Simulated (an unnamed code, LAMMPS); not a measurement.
# A vacancy of P at several sites of glassy 65P2O5-35BaO (mol %) (89 atoms), part 2 of 3

Aim: make a vacancy of P at several sites of glassy 65P2O5-35BaO (mol %) (89 atoms), relax each, and compare their energies.

unnamed code; Kohn-Sham DFT, PBE, PAW (set soft_2), plane waves.

The cell: 22 P, 6 Ba and 61 O. The quench rate of 10 K/ps is many orders above laboratory rates. The network of bonds at the start is that of the classical potential that made the cell. Sampling is at Γ alone, for a cell whose shortest periodic width is 11 Å. No spin–orbit coupling is included.

So far. Step 2 (Single point at the start): The r.m.s. force at the start is 1.4 eV/Å. Step 3 (Relaxation): The relaxation converged after 45 steps, 14.4 eV below its start, with a largest force component of 0.043 eV/Å.

**4. Single point at the relaxed geometry**

The electronic structure is read at the final geometry, in a run of its own.

The input, input.yaml:

```yaml
crystal:
  lattice:
    - [11.10273, 0.0, 0.0]
    - [0.0, 11.10273, 0.0]
    - [0.0, 0.0, 11.10273]
  atoms:
    - { symbol: P, position: [0.35315, 0.41425, 0.25258] }
    - { symbol: P, position: [0.14293, 0.77601, 0.10312] }
    - { symbol: P, position: [0.98553, 0.94759, 0.96562] }
    - { symbol: P, position: [0.51624, 0.94137, 0.35728] }
    - { symbol: P, position: [0.77863, 0.06542, 0.67646] }
    - { symbol: P, position: [0.37054, 0.00712, 0.72097] }
    [... 77 atom lines left out ...]
    - { symbol: O, position: [0.87818, 0.85488, 0.95899] }
    - { symbol: O, position: [0.36627, 0.08909, 0.61577] }
    - { symbol: O, position: [0.35339, 0.48403, 0.70274] }
    - { symbol: O, position: [0.23882, 0.84974, 0.43877] }
    - { symbol: O, position: [0.51214, 0.07654, 0.38476] }
    - { symbol: O, position: [0.40163, 0.90268, 0.28961] }
kpoints:
  mp_grid: { grid: [1, 1, 1] }
hamiltonian:
  xc: pbe
scf:
  occupations: { method: fixed }
output:
  forces: true
  stress: true
  populations: true
  dos:
    method: { smearing: { sigma: 0.08 } }
    de: 0.1
    projected: { site_lists: { Ba: [Ba], O: [O], P: [P] } }
  eigenvalues: true
  write_density: true
  write_potential: true
  volumetric_format: npy
  elf: true
```

Command:

```bash
$ dft run input.yaml --threads 4 --pin off --max-ram 8192MiB --backend cpu --events-out ev --progress --plain --runs-dir out
```

Numbers of over 12 decimals in the logs are rounded to 6 here.

What it wrote:

```text
[...]
Crystal: 89 atoms, lattice volume = 1368.640 Å³
Basis set: ecut = 420 eV, 26865 PW (Γ), exchange–correlation on 150×150×150 points (8 copies of the dense FFT grid, shifted against one another)
Bands: 357, of which v1, the nominal top of the filled ones, is band 268 counted from 1 (267 counted from 0)
Symmetry: 1 space group operations
[...]
k-points: 1
[...]
SCF iter   1: F=—  HF=-86982.899579 eV  |F-HF|=—  |Δ(HF+E_count)|=         —  Δρ=2.79e-3  dr2=1.46e-1  ethr=1.77e-3  ⟨swp⟩=7.0  Hψ=1436  notcnv=0  defer=86
[...]
SCF iter   9: F=-86982.886771 eV  HF=-86982.886771 eV  |F-HF|=4.23e-8  |Δ(HF+E_count)|=   2.52e-8  Δρ=2.47e-6  dr2=8.41e-8  ethr=1.87e-11  ⟨swp⟩=31.0  Hψ=5016  notcnv=0
SCF 1 converged in 9 iterations: F = -86982.886771 eV  dr2 = 8.41e-8
[...]
WARN: The input density's exchange-correlation potential varies sharply where the density is thin. Do not read a vacuum level from v_tot or v_xc, or from such a field of the output density. On a cell that repeats whose density bears no net charge and no dipole along the vacuum's axis use v_es (v_loc + v_h of the components); [...]
SCF converged after 9 iterations
Free energy (F): -86982.886771 eV
[...]
Internal energy: -86982.886771 eV  (E = F + TS)
E sigma→0 (E₀):  -86982.886771 eV
Fermi energy:    3.401017 eV
[...]
--- Forces (eV/Å), atoms counted from 1 ---
  atom   1  P     -0.02915885    -0.02698795     0.00351257
  atom   2  P      0.00508538    -0.01143656    -0.00710409
  atom   3  P      0.03739492    -0.02680643    -0.01871434
  atom   4  P     -0.00763094     0.00925037     0.01657162
  atom   5  P      0.00207539     0.00463593     0.01165555
  atom   6  P     -0.02261051     0.00904997    -0.01915903
  atom   7  P     -0.00645050     0.02539665     0.00719056
  atom   8  P     -0.02269706    -0.02166591     0.00360754
  atom   9  P     -0.01787043     0.00105919     0.01076928
  atom  10  P      0.00964662    -0.00036958     0.00673079
  atom  11  P     -0.01935622     0.00935316     0.00714277
  atom  12  P     -0.00102894    -0.01202418    -0.01960558
  atom  13  P      0.04086365     0.00723925    -0.02843074
  atom  14  P     -0.01385466     0.00166137    -0.00636697
[...]
atom  88  O      0.00233533     0.00262440    -0.00822023
  atom  89  O      0.00360651     0.00597302     0.00142135
  max |Σ_I F_I| component: 1.44e-4 eV/Å
--- Stress (GPa, compression-positive) ---
        0.192077       0.139616       0.470308
        0.139616       1.502999       0.013281
        0.470306       0.013281      -0.333478
  P = ⅓ Tr σ = 0.4539 GPa (4.539 kbar)
--- Band table (eV) ---
[...]
--- Löwdin populations: 89 sites ---
  site symbol       q [e]
     0      P      2.8620
     1      P      2.7299
     2      P      2.7845
[...]
88      O      6.6798
  spilling = 0.017645 (of n_electrons = 536.000000)
```

Elapsed: 27 s, on 4 threads of Arm Neoverse V1, shared host; peak memory 1.7 GiB; 1.7 min of CPU time.

The program notes that the exchange-correlation potential is rough where the density is thin.

The run gave:

- free energy: -86982.8868 eV
- free energy per atom: -977.3358 eV/atom
- SCF cycles: 9
- pressure: 0.4539 GPa
- r.m.s. force component: 0.01115 eV/Å
- longest force: 0.0503 eV/Å
- Fermi energy: 3.401 eV
- gap (highest filled to lowest empty level): 4.067 eV
- spilling of the projection: 0.01765

States in the cell by windows of 1 eV, zero at the Fermi level; the larger projections on atomic orbitals stand beside the total:

```csv
from (eV),to (eV),total,O p,P p,O s,Ba p
-18,-17,18.5,0.6,3.8,13.7,0.1
-17,-16,1.1,0.0,0.3,0.8,0.0
-16,-14,0.0,0.0,0.0,0.0,0.0
-14,-13,2.1,1.2,0.2,0.3,0.0
-13,-12,5.9,3.3,0.8,0.7,0.1
-12,-11,12.5,4.4,1.0,0.8,5.1
-11,-10,40.0,8.4,2.1,1.0,27.1
-10,-9,13.6,8.0,2.6,0.7,1.4
-9,-8,14.0,9.5,3.4,0.4,0.1
-8,-7,2.1,1.4,0.4,0.2,0.0
-7,-6,20.5,14.3,2.0,2.9,0.2
-6,-5,44.7,33.1,4.1,5.1,0.4
-5,-4,48.6,39.6,3.4,3.5,0.4
-4,-3,50.6,44.5,2.2,2.0,0.3
-3,-2,52.5,47.5,2.3,0.9,0.2
-2,-1,63.7,59.6,1.8,0.4,0.2
-1,0,28.5,27.2,0.4,0.1,0.1
0,1,2.8,2.7,0.0,0.0,0.0
1,3,0.0,0.0,0.0,0.0,0.0
3,4,0.1,0.0,0.0,0.0,0.0
4,5,2.5,0.3,0.1,0.5,0.0
```

The curve was stored every 0.10 eV, coarse against its broadening of 0.08 eV, so these counts are rough.

With fixed occupations the program's Fermi level is the highest filled level; weight inside the gap is the broadening of levels at its edges.

Between -26 and -18 eV lie 114 more states.

The levels nearest the highest filled one (over half full), pooled over k-points and spins:

```csv
level less the highest filled one (eV),occupation
-0.574,2
-0.530,2
-0.366,2
-0.138,2
-0.0172,2
0,2
4.07,0
5.00,0
5.08,0
5.24,0
5.27,0
5.33,0
```

ELF in the bc plane at fractional x = 0.065, with atoms of P and Ba and O within 0.2 Å of it. It is the smooth field of the valence electrons, not physical close to the nuclei.

Values, 13 rows by 16 columns, each cell a mean:
```
0.21 0.13 0.04 0.01 0.00 0.01 0.03 0.01 0.00 0.00 0.01 0.02 0.02 0.13 0.41 0.45
0.23 0.02 0.01 0.00 0.01 0.19 0.41 0.28 0.03 0.00 0.00 0.00 0.08 0.65 0.67 0.71
0.28 0.40 0.41 0.09 0.02 0.26 0.52 0.41 0.08 0.07 0.07 0.01 0.04 0.37 0.65 0.68
0.65 0.80 0.80 0.27 0.01 0.08 0.30 0.28 0.42 0.66 0.65 0.14 0.13 0.42 0.54 0.32
0.36 0.68 0.55 0.10 0.03 0.20 0.37 0.08 0.64 0.69 0.80 0.20 0.35 0.78 0.63 0.57
0.05 0.08 0.10 0.14 0.08 0.50 0.71 0.53 0.33 0.59 0.46 0.06 0.16 0.68 0.76 0.42
0.00 0.03 0.19 0.29 0.07 0.34 0.61 0.34 0.04 0.10 0.11 0.03 0.01 0.07 0.13 0.05
0.02 0.14 0.23 0.13 0.03 0.02 0.08 0.03 0.32 0.75 0.76 0.45 0.03 0.01 0.01 0.00
0.02 0.12 0.30 0.16 0.03 0.01 0.12 0.12 0.41 0.73 0.73 0.57 0.05 0.00 0.01 0.03
0.04 0.05 0.36 0.60 0.50 0.14 0.69 0.68 0.50 0.42 0.44 0.13 0.02 0.02 0.01 0.03
0.01 0.38 0.81 0.33 0.76 0.29 0.77 0.63 0.65 0.46 0.70 0.65 0.28 0.19 0.38 0.23
0.06 0.20 0.75 0.64 0.82 0.24 0.46 0.64 0.22 0.46 0.72 0.70 0.44 0.69 0.68 0.71
0.14 0.11 0.12 0.35 0.36 0.05 0.04 0.08 0.01 0.20 0.45 0.28 0.22 0.57 0.68 0.53
```
Columns run along b (11.1 Å), rows up along c (11.1 Å). Atoms in or near the plane, at fractional coordinates: P at (0.46, 0.66), Ba at (0.21, 0.16), O at (0.45, 0.20), O at (0.88, 0.63), O at (0.92, 0.86), O at (0.89, 0.08), O at (0.67, 0.13), O at (0.62, 0.36).

Valence density in the bc plane at fractional x = 0.065, with atoms of P and Ba and O within 0.2 Å of it. It is the smooth field of the valence electrons, not physical close to the nuclei.

Ten steps, logarithmic in the rise over the least value, from '0' (0.0 e/Å³) to '9' (6.7 e/Å³), each cell a mean:
```
3221100000000000000000000123443
3211000000000000000000000135664
3100000000000000000000000247986
3100000000012211000000000258996
3222100000123431100000000136775
4455420000124443211110000123554
5678631000124444445531001245554
4577631000134424678863112478764
3344320000234434689963113699964
1111110001245554456642112578752
0000111111345543223321001244421
0001122211234431111100000011100
0001222210112110011211000000000
0011222100000000134553100000000
0012332100000001258985200000000
0012222100000011368985210000000
0001122110001223456764200000000
0001234432124565545542100000000
0012466654247998644544321100000
0013565565347998545687642222210
0013565565324665334799854456642
1012456654111222113688754589974
2111234431000000001344433579974
2221111100000000000011112346653
```
Columns run along b (11.1 Å), rows up along c (11.1 Å). Atoms in or near the plane, at fractional coordinates: P at (0.46, 0.66), Ba at (0.21, 0.16), O at (0.45, 0.20), O at (0.88, 0.63), O at (0.92, 0.86), O at (0.89, 0.08), O at (0.67, 0.13), O at (0.62, 0.36).

Between filled and empty levels lie 4.07 eV (at Γ alone); a semilocal functional tends to put such gaps too low. In a disordered cell it changes from sample to sample, and tail or defect levels can set it.

**5. Vacancy of P, site P14**

The site has 4 bonded neighbours (O4) at 1.56 Å on average, by cutoffs that count no bonds between two metal atoms or like ions. The change is made in the relaxed cell and the atoms are relaxed again, with spin allowed.

The input, input.yaml:

```yaml
crystal:
  lattice:
    - [11.10273, 0.0, 0.0]
    - [0.0, 11.10273, 0.0]
    - [0.0, 0.0, 11.10273]
  atoms:
    [... atom lines 1 to 10 left out ...]
    - { symbol: P, position: [0.25574, 0.90639, 0.31882] }
    - { symbol: P, position: [0.76151, 0.61364, 0.87867] }
    - { symbol: P, position: [0.06451, 0.46095, 0.6591] }
    - { symbol: P, position: [0.34239, 0.07486, 0.9844] }
    - { symbol: P, position: [0.27808, 0.45668, 0.80997] }
    - { symbol: P, position: [0.11416, 0.96195, 0.7221] }
    - { symbol: P, position: [0.58174, 0.54678, 0.31284] }
    [... atom lines 18 to 88 left out ...]
magnetization:
  spin_polarized: true
kpoints:
  mp_grid: { grid: [1, 1, 1] }
hamiltonian:
  xc: pbe
scf:
  occupations: { method: fermi_dirac, width: 0.025 }
  lower_state_search: "off"
output:
  forces: true
  eigenvalues: true
relax:
  f_tol: 0.05
  max_steps: 90
```

What it wrote:

```text
[...]
Pseudopotentials: kind: paw
Pseudopotential: P, paw, valence charge 5, recommended cutoff 420 eV (normal), P.paw
Pseudopotential: Ba, paw, valence charge 10, recommended cutoff 420 eV (normal), Ba.paw
Pseudopotential: O, paw, valence charge 6, recommended cutoff 420 eV (normal), O.paw
[... 5 lines on functional and potentials left out ...]
Crystal: 88 atoms, lattice volume = 1368.640 Å³
Basis set: ecut = 420 eV, 26865 PW (Γ), exchange–correlation on 150×150×150 points (8 copies of the dense FFT grid, shifted against one another)
Bands: 355, of which v1, the nominal top of the filled ones, is band 266 counted from 1 (265 counted from 0)
Symmetry: 1 space group operations
Space group: P1 (ITA 1), of the structure as read, at distance tolerance 1.1e-4 Å
Magnetic group: BNS 1.1 (UNI 1), of the structure as read, at distance tolerance 1.1e-4 Å
k-points: 1
[... 7 lines on functional and potentials left out ...]
Initial density: superposition of atomic densities (chi_scale 0.1, normalization cell, long waves 24 % of neutral atoms (reshape's long-wave potential 1.24 eV rms, cloud 2.81 Å wide))
Starting moments: Σ|m| = 2.4 μB on 4 of 88 sites
Initial wavefunctions: pseudopotential atomic-orbital guess
[...]
SCF iter   1: F=—  HF=-86275.773528 eV  |F-HF|=—  |Δ(HF+E_count)|=         —  Δρ=5.72e-2 (↑5.69e-2 ↓5.72e-2)  dr2=3.49e2  dr2_m=7.58e-1  M=2.522 μB ∫|m|=2.678 μB  β_m=0.30  ethr=3.10e-3  ⟨swp⟩=14.0  Hψ=5118  notcnv=0  defer=128
preconditioner: auto → Kerker (q_TF=auto, 2.330 Å⁻¹)  [metal: Δε(μ)=0.043 eV  Ē_g=12.839 eV  σ=0.025 eV  W_gap=0.38  n_scr=256 (ndim 8)  ℏωp=22.8 eV  f_vac=0.087  D(μ)=27.44/eV (n_scr^D=170)]
spin=Collinear: Kerker preconditioning applied to the charge; magnetization (m = ρ↑ − ρ↓) channel mixes plain (no charge-response kernel on spin).
SCF iter   2: F=—  HF=-86248.523548 eV  |F-HF|=—  |Δ(HF+E_count)|=    2.72e1  Δρ=4.40e-2 (↑3.59e-2 ↓4.40e-2)  dr2=1.42e2  dr2_m=1.73e0  M=2.900 μB ∫|m|=3.098 μB  β_m=0.30  ethr=3.10e-3  ⟨swp⟩=3.0  Hψ=1399  notcnv=0  defer=156
preconditioner: auto → Resta (q_TF=auto, 2.330 Å⁻¹)  ε∞=4.0  [insulator: Δε(μ)=0.126 eV  Ē_g=13.139 eV  σ=0.025 eV  W_gap=0.85  n_scr=256 (ndim 8)  ℏωp=22.8 eV  f_vac=0.091  D(μ)=8.14/eV (n_scr^D=26)  ε∞_Penn≈4.0]
spin=Collinear: Resta preconditioning applied to the charge; magnetization (m = ρ↑ − ρ↓) channel mixes plain (no charge-response kernel on spin).
SCF iter   3: F=—  HF=-86230.855116 eV  |F-HF|=—  |Δ(HF+E_count)|=    1.77e1  Δρ=3.37e-2 (↑2.27e-2 ↓3.37e-2)  dr2=6.45e1  dr2_m=2.89e0  M=4.884 μB ∫|m|=4.960 μB  β_m=0.30  ethr=3.10e-3  ⟨swp⟩=4.0  Hψ=1309  notcnv=0  defer=164
[...]
relax step   2: F+E_penalty+E_count = -86213.77621739 eV  Δ(F+E_penalty+E_count) = -5.270e-1 eV  max|allowed force component| = 2.302e0 eV/Å  Δτ_max = 0.1949 Å  (16 SCF iters, dr2 threshold 1.00e-4 eV, accepted)
relax step   5: F+E_penalty+E_count = -86214.80272810 eV  Δ(F+E_penalty+E_count) = -1.727e-1 eV  max|allowed force component| = 5.655e-1 eV/Å  Δτ_max = 0.1944 Å  (13 SCF iters, dr2 threshold 4.82e-5 eV, accepted)
relax step  10: F+E_penalty+E_count = -86215.10367731 eV  Δ(F+E_penalty+E_count) = -1.866e-2 eV  max|allowed force component| = 1.143e-1 eV/Å  Δτ_max = 0.0417 Å  (12 SCF iters, dr2 threshold 8.64e-6 eV, accepted)
relax step  15: F+E_penalty+E_count = -86215.18830492 eV  Δ(F+E_penalty+E_count) = -3.239e-2 eV  max|allowed force component| = 3.914e-1 eV/Å  Δτ_max = 0.1905 Å  (14 SCF iters, dr2 threshold 7.54e-5 eV, accepted)
relax step  20: F+E_penalty+E_count = -86215.39893521 eV  Δ(F+E_penalty+E_count) = -6.491e-2 eV  max|allowed force component| = 1.140e0 eV/Å  Δτ_max = 0.1949 Å  (16 SCF iters, dr2 threshold 1.00e-4 eV, accepted)
relax step  25: F+E_penalty+E_count = -86217.05082554 eV  Δ(F+E_penalty+E_count) = -1.166e-1 eV  max|allowed force component| = 1.932e0 eV/Å  Δτ_max = 0.0973 Å  (12 SCF iters, dr2 threshold 1.00e-4 eV, accepted)
[...]
spin=Collinear: Resta preconditioning applied to the charge; magnetization (m = ρ↑ − ρ↓) channel mixes plain (no charge-response kernel on spin).
Step cancelled. What follows is not a result of the run: it is the report of the last solve that finished, which converged after 12 SCF iterations.
Magnetization: 2.9952 μB (266.9976 up, 264.0024 down)
Absolute magnetization: 3.1660 μB (∫|ρ↑−ρ↓|, with the PAW one-centre terms)
Spin contamination: 0.0100 ħ² per cell (⟨S²⟩ above its minimum at these occupations)
Per-site moments (μB) at R_I (Å): [(-5.270563836285647e-5, 0.613177), (7.000585823358676e-5, 0.630847), (0.000911365, 0.609260), (0.000339022, 0.627771), (9.671031980458796e-6, 0.610400), [...]
Free energy (F): -86217.050826 eV
Harris-Foulkes:  -86217.050839 eV  (|F-HF|=1.39e-5)
Internal energy: -86217.022210 eV  (E = F + TS)
E sigma→0 (E₀):  -86217.036518 eV
Entropy (-TS):   -0.028615 eV (-0.325 meV/atom)
Fermi energy:    3.211016 eV
--- Per-component energies (eV) ---
[...]
Σ components = -86217.050826   (vs F -86217.050826, Δ=0.00e0)
--- Forces (eV/Å), atoms counted from 1 ---
  atom   1  P     -0.01229159     0.07692898     0.02881059
  atom   2  P      0.00045710     0.02653204    -0.10297254
  atom   3  P     -0.11428663    -0.24162567    -0.19525885
  atom   4  P     -0.32429478     0.07033422     0.24648079
[...]
atom  88  O      0.09017056    -0.05351548    -0.10054778
  max |Σ_I F_I| component: 8.05e-4 eV/Å
--- Band table (eV) ---
  k-point 0 ↑: bands = ["-23.0187", "-22.5405", "-22.3938", "-21.9961", [... 339 levels ...], "11.8724", "11.9107", "11.9540", "12.0019", "12.0443", "12.0758", "12.1095", "12.1419", "12.2001", "12.2166", "12.2526", "12.2998"]
  k-point 0 ↓: bands = ["-22.5405", "-22.3953", "-22.2738", "-21.9959", [... 339 levels ...], "11.8781", "11.9417", "11.9653", "12.0095", "12.0534", "12.1004", "12.1254", "12.1518", "12.2141", "12.2278", "12.2684", "12.3084"]
End of that report.
Error: SIGTERM received: cancelled by the caller after 1 completed SCF iterations
```

It took 21 min on 4 threads; peak memory 2.8 GiB.

The relaxation was stopped at its limit after 25 steps, 3.80 eV below its start, with a largest force component of 1.9 eV/Å.

The surroundings of the place of the removed atom, after relaxation: 10 atoms, nearest first, with positions taken from that point. Atoms keep their numbers of the cell before the removal, where the removed atom was number 14.

```csv
atom,x,y,z,distance (Å),bonds
O72,-0.24,-0.30,0.63,0.73,1
O84,1.70,0.23,-0.70,1.85,1
O55,0.28,-0.78,1.68,1.87,2
O41,-0.95,-1.52,-1.04,2.08,1
O50,0.67,1.69,2.10,2.78,2
P8,0.33,0.47,2.84,2.90,4
P12,0.04,-2.68,-1.30,2.98,4
P3,2.76,1.17,-0.30,3.02,4
O69,0.67,-3.03,0.18,3.11,2
O81,-2.50,1.91,0.27,3.15,2
```

The column of bonds counts only the pairs O-O within 1.49 Å, O-P within 2.11 Å, O-Ba within 3.29 Å; other neighbours, such as metal atoms beside each other in a compound, aren't counted, and periodic images can show an atom twice.

The largest move is 1.84 Å, by O72.

**6. Vacancy of P, site P13**

The site has 4 bonded neighbours (O4) at 1.58 Å on average. 

Input and log are left out; they have the form of those shown for this kind of step.

The job ended after 15 min (4 threads of Arm Neoverse V1, shared host; peak memory 3.1 GiB).

The relaxation was stopped at its limit after 14 steps, 5.56 eV below its start, with a largest force component of 0.32 eV/Å.

The surroundings of the place of the removed atom, after relaxation: 13 atoms, nearest first, with positions taken from that point. Atoms keep their numbers of the cell before the removal, where the removed atom was number 13.

```csv
atom,x,y,z,distance (Å),bonds
O29,-0.17,0.98,0.02,0.99,2
O34,-1.07,0.16,-0.12,1.09,2
O52,1.57,-1.08,0.81,2.07,2
O83,1.58,-0.12,-1.64,2.28,2
P16,2.73,-0.32,1.38,3.07,4
Ba27,1.29,-2.54,-1.44,3.19,6
O71,2.20,0.80,2.41,3.36,2
O74,-2.17,2.12,1.68,3.46,2
O80,-2.73,-1.62,-1.45,3.50,2
O82,-0.22,1.90,-3.21,3.73,3
O86,3.82,0.18,0.46,3.85,3
Ba26,-2.03,3.12,-0.96,3.85,8
Ba25,2.76,1.98,-1.92,3.91,6
```

The column of bonds counts only the pairs O-O within 1.49 Å, O-P within 2.11 Å, O-Ba within 3.29 Å; other neighbours, such as metal atoms beside each other in a compound, aren't counted, and periodic images can show an atom twice.

The largest move is 1.13 Å, by O83.

**7. Vacancy of P, site P3**

The site has 4 bonded neighbours (O4) at 1.56 Å on average. 

Input and log are left out; they have the form of those shown for this kind of step.

Run time: 9 min. Hardware: 4 threads of Arm Neoverse V1, shared host; peak memory 2.7 GiB.

The relaxation was stopped at its limit after 9 steps, 2.36 eV below its start, with a largest force component of 0.29 eV/Å.

The surroundings of the place of the removed atom, after relaxation: 12 atoms, nearest first, with positions taken from that point. Atoms keep their numbers of the cell before the removal, where the removed atom was number 3.

```csv
atom,x,y,z,distance (Å),bonds
O57,-1.09,1.17,-0.02,1.60,2
O84,-1.35,-0.86,-0.23,1.61,1
O61,1.05,0.09,-1.25,1.64,1
O64,0.72,-0.88,1.86,2.18,2
Ba23,0.64,1.72,1.91,2.65,6
P14,-2.77,-1.11,0.31,3.00,4
P17,1.50,0.29,-2.71,3.11,4
O50,-1.86,0.76,2.43,3.15,3
O60,2.45,2.01,-0.11,3.17,2
P2,1.65,-2.02,1.90,3.23,4
O66,-1.75,0.06,-2.71,3.23,2
O46,2.48,-2.16,0.57,3.33,2
```

The column of bonds counts only the pairs O-P within 2.08 Å, O-Ba within 3.33 Å; other neighbours, such as metal atoms beside each other in a compound, aren't counted, and periodic images can show an atom twice.

The largest move is 1.32 Å, by Ba23.

[end of part 2 of 3]

[Logs are printed without paths, hosts, clocks, repeated set-up lines and the standing remarks that a program may print on its own settings, such as how far it seeks lower states.]

[Hosts, paths, dates, database ids (printed as entryN), source tags and the programs' standing remarks are cut or masked in the printed files.]
